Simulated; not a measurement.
# Amorphous In2O3: valence band and core levels, part 5 of 6

How wide do site differences make the core lines of amorphous In2O3? Spin–orbit coupling is left out of the bands throughout.

DFT, LDA, plane-wave PAW, default files, scalar-relativistic.

So far. Step 5 (Dynamics at 300 K): Beyond half the shortest lattice vector, 3.8 Å, g(r) counts periodic images.

**6. Relaxing the atoms**

The quenched cell is relaxed to a local minimum.

input.yaml

```yaml
crystal:
  lattice:
    - [7.5607904869, 0.0, 0.0]
    - [0.0, 7.5607904869, 0.0]
    - [0.0, 0.0, 7.5607904869]
  atoms:
    - { symbol: In, position: [0.736416218, 0.9862342075, 0.461916765] }
    - { symbol: In, position: [0.3096156394, 0.2049686832, 0.3614262136] }
    - { symbol: In, position: [0.464919383, 0.8959246104, 0.8380599304] }
    - { symbol: In, position: [0.9351287751, 0.3867739641, 0.3980072134] }
    - { symbol: In, position: [1.0031597933, 0.9303225255, 0.1249098955] }
    - { symbol: In, position: [0.3422394615, 0.4952330841, 0.7272911677] }
    - { symbol: In, position: [0.6813555328, 0.6559659979, 0.1525305145] }
    - { symbol: In, position: [1.0066279295, 0.4238405638, 0.9850799687] }
    - { symbol: In, position: [0.3110769676, 0.8056305721, 0.4453299202] }
    - { symbol: In, position: [0.7371643965, 0.5983403419, 0.6482101695] }
    - { symbol: In, position: [0.0818783777, 0.1080803002, 0.7009688025] }
    - { symbol: In, position: [0.59510859, 0.2688870856, -0.0141220741] }
    - { symbol: O, position: [0.4804691755, 0.5835933978, 0.5116138452] }
    - { symbol: O, position: [0.8494415002, 0.2077343004, 0.5645756532] }
    - { symbol: O, position: [0.1441145053, 0.377056019, 0.2228523128] }
    - { symbol: O, position: [0.4767368702, 1.029896959, 0.4989205694] }
    - { symbol: O, position: [0.4022643518, 0.1649576651, -0.1399218149] }
    - { symbol: O, position: [0.296432823, 0.9157282709, 0.1936559177] }
    - { symbol: O, position: [0.8055899604, 0.3972253436, 0.8157945449] }
    - { symbol: O, position: [0.7072402012, -0.1497995074, 0.7144003363] }
    - { symbol: O, position: [0.8522453473, 0.6634267152, 0.4067528359] }
    - { symbol: O, position: [0.9369120413, 0.6989930666, 0.0036861177] }
    - { symbol: O, position: [0.5100266401, 0.531661631, -0.0613709365] }
    - { symbol: O, position: [0.4205153516, 0.8048187913, 0.0889970873] }
    - { symbol: O, position: [0.1735571805, 0.3423544865, 0.58073016] }
    - { symbol: O, position: [0.7607135054, 0.3718000767, 0.1904957081] }
    - { symbol: O, position: [1.0398787454, 0.147894281, -0.0359349572] }
    - { symbol: O, position: [0.2510065497, 0.7653851848, 0.7363205104] }
    - { symbol: O, position: [0.0726860249, 0.9746854954, 0.4365063338] }
    - { symbol: O, position: [0.7324214017, 0.935410817, 0.1794152372] }
kpoints:
  mp_grid: { grid: [2, 2, 2] }
scf:
  occupations: { method: fermi_dirac, width: 0.03 }
  n_extra_bands: 23
hamiltonian:
  xc: lda
  pseudopotentials: { kind: paw }
output:
  forces: true
relax:
  f_tol: 0.05
  max_steps: 60
```

Started as:

```bash
$ dft run input.yaml --threads 8 --pin off --max-ram 40960MiB --backend cuda --events-out ev --progress --plain --runs-dir out
```

Numbers of over 12 decimals in the logs are rounded to 6 here.

Log:

```text
[...]
Crystal: 30 atoms, lattice volume = 432.217 Å³
Basis set: ecut = 420 eV, 8385 PW (Γ)
Bands: 155, of which v1, the nominal top of the filled ones, is band 132 counted from 1 (131 counted from 0)
Symmetry: 1 space group operations
[...]
k-points: 8
[...]
SCF iter   1: F=—  HF=-75468.129098 eV  |F-HF|=—  |Δ(HF+E_count)|=         —  Δρ=2.05e-2  dr2=1.70e0  ethr=1.77e-3  ⟨swp⟩=6.0  Hψ=4623  notcnv=0  defer=10
[...]
SCF iter   2: F=—  HF=-75468.167773 eV  |F-HF|=—  |Δ(HF+E_count)|=   3.87e-2  Δρ=2.30e-2  dr2=1.76e0  ethr=6.43e-4  ⟨swp⟩=3.0  Hψ=2621  notcnv=0  defer=116
[...]
SCF iter   7: F=-75467.675097 eV  HF=-75467.675100 eV  |F-HF|=2.66e-6  |Δ(HF+E_count)|=   2.66e-5  Δρ=3.09e-5  dr2=5.04e-6  ethr=2.37e-8  ⟨swp⟩=2.0  Hψ=4413  notcnv=0
SCF 1 converged in 7 iterations: F = -75467.675097 eV  dr2 = 5.04e-6
[...]
relax step   1: F+E_penalty+E_count = -75467.67509697 eV  Δ(F+E_penalty+E_count) = +0.000e0 eV  max|allowed force component| = 2.528e0 eV/Å  Δτ_max = 0.0000 Å  (7 SCF iters, dr2 threshold 6.25e-5 eV, accepted)
[...]
SCF 2 converged in 7 iterations: F = -75469.207117 eV  dr2 = 2.36e-5
relax step   2: F+E_penalty+E_count = -75469.20711744 eV  Δ(F+E_penalty+E_count) = -1.532e0 eV  max|allowed force component| = 1.015e0 eV/Å  Δτ_max = 0.1943 Å  (7 SCF iters, dr2 threshold 1.00e-4 eV, accepted)
[...]
SCF 3 converged in 8 iterations: F = -75469.871500 eV  dr2 = 8.13e-6
[...]
relax step   3: F+E_penalty+E_count = -75469.87149981 eV  Δ(F+E_penalty+E_count) = -6.644e-1 eV  max|allowed force component| = 7.011e-1 eV/Å  Δτ_max = 0.2000 Å  (8 SCF iters, dr2 threshold 6.43e-5 eV, accepted)
[...]
relax step   4: F+E_penalty+E_count = -75470.40359703 eV  Δ(F+E_penalty+E_count) = -5.321e-1 eV  max|allowed force component| = 1.168e0 eV/Å  Δτ_max = 0.1949 Å  (8 SCF iters, dr2 threshold 7.92e-5 eV, accepted)
[...]
relax step   7: F+E_penalty+E_count = -75471.48658758 eV  Δ(F+E_penalty+E_count) = -3.499e-1 eV  max|allowed force component| = 6.534e-1 eV/Å  Δτ_max = 0.1952 Å  (7 SCF iters, dr2 threshold 1.00e-4 eV, accepted)
[...]
relax step  12: F+E_penalty+E_count = -75471.88574378 eV  Δ(F+E_penalty+E_count) = -3.050e-2 eV  max|allowed force component| = 2.014e-1 eV/Å  Δτ_max = 0.2000 Å  (7 SCF iters, dr2 threshold 5.48e-5 eV, accepted)
[...]
relax step  17: F+E_penalty+E_count = -75471.96525945 eV  Δ(F+E_penalty+E_count) = -3.113e-2 eV  max|allowed force component| = 1.024e-1 eV/Å  Δτ_max = 0.0992 Å  (10 SCF iters, accepted)
[...]
relax step  22: F+E_penalty+E_count = -75472.42189951 eV  Δ(F+E_penalty+E_count) = -1.696e-1 eV  max|allowed force component| = 3.288e-1 eV/Å  Δτ_max = 0.1951 Å  (7 SCF iters, dr2 threshold 1.00e-4 eV, accepted)
[...]
SCF 25 converged in 7 iterations: F = -75472.779571 eV  dr2 = 4.98e-6
[...]
relax step  27: F+E_penalty+E_count = -75472.83198814 eV  Δ(F+E_penalty+E_count) = -1.078e-3 eV  max|allowed force component| = 1.553e-1 eV/Å  Δτ_max = 0.1067 Å  (10 SCF iters, accepted)
[...]
SCF converged after 9 iterations
[...]
E_nonlocal   = 5384.478317
  E_hartree    = 8432.561174
  E_xc         = -3847.202593
  E_vxc        = -2868.776699  (∫ρ·V_xc dr)
  E_paw        = -50887.008420  (= ΣΔE_a)
  E_vpaw       = -4383.554058  (= ΣTr[D̂ρ^β])
  E_aug_tail   = 0.044551  (compensation charges beyond the density's cutoff)
  E_ewald      = -19104.084716
  E_core_change = 5.159024  (= ΣΔE_core)
  E_smearing   = -0.000049  (= −TS)
  E_closure    = -0.000000  (closes the sum)
  Σ components = -75472.845295   (vs F -75472.845295, Δ=0.00e0)
--- Forces (eV/Å), atoms counted from 1 ---
  atom   1  In    -0.00498861    -0.01452606    -0.01428060
  atom   2  In    -0.00796086     0.00494293    -0.01138815
  atom   3  In     0.00357406    -0.00409125     0.01750029
  atom   4  In    -0.01763969     0.01083362    -0.00944225
  atom   5  In    -0.00818687     0.01255934     0.00523208
  atom   6  In    -0.00030385     0.00289783     0.01157251
  atom   7  In    -0.00594611     0.01583042     0.02144739
  atom   8  In    -0.00661770    -0.00108062     0.00761469
  atom   9  In    -0.00476538    -0.03326836    -0.01968868
  atom  10  In     0.01241083    -0.00598225    -0.00287903
  atom  11  In    -0.00015810     0.00437888     0.01044984
  atom  12  In    -0.00144286    -0.01703677     0.02728268
  atom  13  O      0.01040043    -0.00211234     0.01302878
  atom  14  O     -0.00141250     0.00111601     0.00789100
  atom  15  O      0.02793559    -0.01709416     0.01553315
  atom  16  O     -0.00106021     0.00631199    -0.01572593
  atom  17  O      0.00476323    -0.00718429    -0.02785582
  atom  18  O      0.01752961     0.00753062    -0.00997442
  atom  19  O     -0.01386505     0.00111509     0.00076105
  atom  20  O     -0.01132589     0.00586708    -0.00031680
  atom  21  O      0.00335863    -0.00244477     0.00615846
  atom  22  O     -0.00596899    -0.00316922    -0.00266807
  atom  23  O      0.00155635     0.00455000    -0.02074508
  atom  24  O     -0.00232890     0.02460227     0.02487247
  atom  25  O      0.00266739     0.00227764    -0.02501879
  atom  26  O      0.00588053    -0.01301012     0.00358728
  atom  27  O      0.00769186    -0.01739347    -0.01210122
  atom  28  O      0.00182400     0.00759638     0.00197471
  atom  29  O     -0.00383064     0.00721801     0.00350239
  atom  30  O     -0.00181897     0.01874266    -0.00627115
  max |Σ_I F_I| component: 5.28e-5 eV/Å
--- Relaxed structure (29 steps of the walk, 28 accepted, 0 SCFs on fresh bases) ---
  F+E_penalty+E_count = -75472.84529509 eV   max|allowed force component| = 3.327e-2 eV/Å
  atoms:
    - { symbol: In, position: [0.708041, 0.972597, 0.460039] }
    - { symbol: In, position: [0.277235, 0.161530, 0.344931] }
    - { symbol: In, position: [0.436047, 0.914384, 0.775273] }
    - { symbol: In, position: [0.921407, 0.394466, 0.385723] }
    - { symbol: In, position: [0.992728, 0.907967, 0.121235] }
    - { symbol: In, position: [0.384403, 0.424232, 0.738694] }
    - { symbol: In, position: [0.637052, 0.653348, 0.122588] }
    - { symbol: In, position: [1.141419, 0.488369, 0.984619] }
    - { symbol: In, position: [0.196077, 0.775854, 0.484384] }
    - { symbol: In, position: [0.839006, 0.647495, 0.746190] }
    - { symbol: In, position: [0.020960, 0.137580, 0.711878] }
    - { symbol: In, position: [0.718745, 0.277513, -0.040812] }
    - { symbol: O, position: [0.410982, 0.658423, 0.592865] }
    - { symbol: O, position: [0.809333, 0.207559, 0.543320] }
    - { symbol: O, position: [0.139395, 0.360339, 0.223919] }
    - { symbol: O, position: [0.435542, 0.999925, 0.485929] }
    - { symbol: O, position: [0.486062, 0.178706, -0.143143] }
    - { symbol: O, position: [0.277296, 0.861501, 0.167709] }
    - { symbol: O, position: [0.934691, 0.397940, 0.806421] }
    - { symbol: O, position: [0.714558, -0.114368, 0.719744] }
    - { symbol: O, position: [0.944016, 0.646696, 0.486019] }
    - { symbol: O, position: [0.928845, 0.667722, 0.020829] }
    - { symbol: O, position: [0.611452, 0.533928, -0.127272] }
    - { symbol: O, position: [0.381812, 0.765087, 0.038746] }
    - { symbol: O, position: [0.199511, 0.298142, 0.571415] }
    - { symbol: O, position: [0.700738, 0.402972, 0.213150] }
    - { symbol: O, position: [0.939075, 0.119070, -0.024482] }
    - { symbol: O, position: [0.156248, 0.899591, 0.739927] }
    - { symbol: O, position: [0.054541, 0.991259, 0.378828] }
    - { symbol: O, position: [0.719728, 0.893199, 0.208432] }
```

Run time: 12 s. Hardware: 1 × NVIDIA GB200 with 8 threads of Arm Neoverse V2, shared host; peak memory 1.2 GiB; 40 s of CPU time.

Relaxation path (22 of 29):

```
step  energy less that of the first step (eV)  largest force component (eV/Å)
   1                                   0.0000                          2.5275
   2                                  -1.5320                          1.0147
   4                                  -2.7285                          1.1677
   5                                  -3.0789                          0.8110
   6                                  -3.4616                          0.7626
   8                                  -4.0046                          0.5023
   9                                  -4.1363                          0.3483
  10                                  -4.1676                          0.2001
  12                                  -4.2106                          0.2014
  13                                  -4.2287                          0.1411
  14                                  -4.2525                          0.1258
  16                                  -4.2417                          0.4463
  17                                  -4.2902                          0.1024
  18                                  -4.3134                          0.1927
  20                                  -4.4379                          0.4652
  21                                  -4.5772                          0.4560
  22                                  -4.7468                          0.3288
  24                                  -5.0725                          0.5433
  25                                  -5.1045                          0.3830
  26                                  -5.1558                          0.1266
  28                                  -5.1676                          0.0598
  29                                  -5.1702                          0.0333
```

Relaxation step 16 was tried and not accepted.

The atoms that moved most (Å):

| atom | dx | dy | dz | length |
| --- | --- | --- | --- | --- |
| O28 | -0.716 | 1.015 | 0.027 | 1.242 |
| In10 | 0.770 | 0.372 | 0.741 | 1.131 |
| In8 | 1.019 | 0.488 | -0.003 | 1.130 |
| O13 | -0.525 | 0.566 | 0.614 | 0.987 |
| O19 | 0.976 | 0.005 | -0.071 | 0.979 |
| In12 | 0.935 | 0.065 | -0.202 | 0.959 |
| In9 | -0.869 | -0.225 | 0.295 | 0.945 |
| O21 | 0.694 | -0.126 | 0.599 | 0.926 |

Numbers from this step:

```yaml
free_energy: -75472.8453 eV
fermi_energy: 8.746 eV
gap_by_band_count: 0.4824 eV
```

The relaxation ends 172 meV an atom lower, with a largest force component of 0.033 eV/Å.

(Continued in part 6 of 6.)

[Logs are printed without paths, hosts, clocks, repeated set-up lines and the standing remarks that a program may print on its own settings, such as how far it seeks lower states.]

[Hosts, paths, dates, database ids (printed as entryN), source tags and the programs' standing remarks are cut or masked in the printed files.]

[Maps of the electrostatic potential energy from the program leave out the sawtooth potential of an applied field or a dipole correction, so their vacuum need not be flat; work functions include it.]
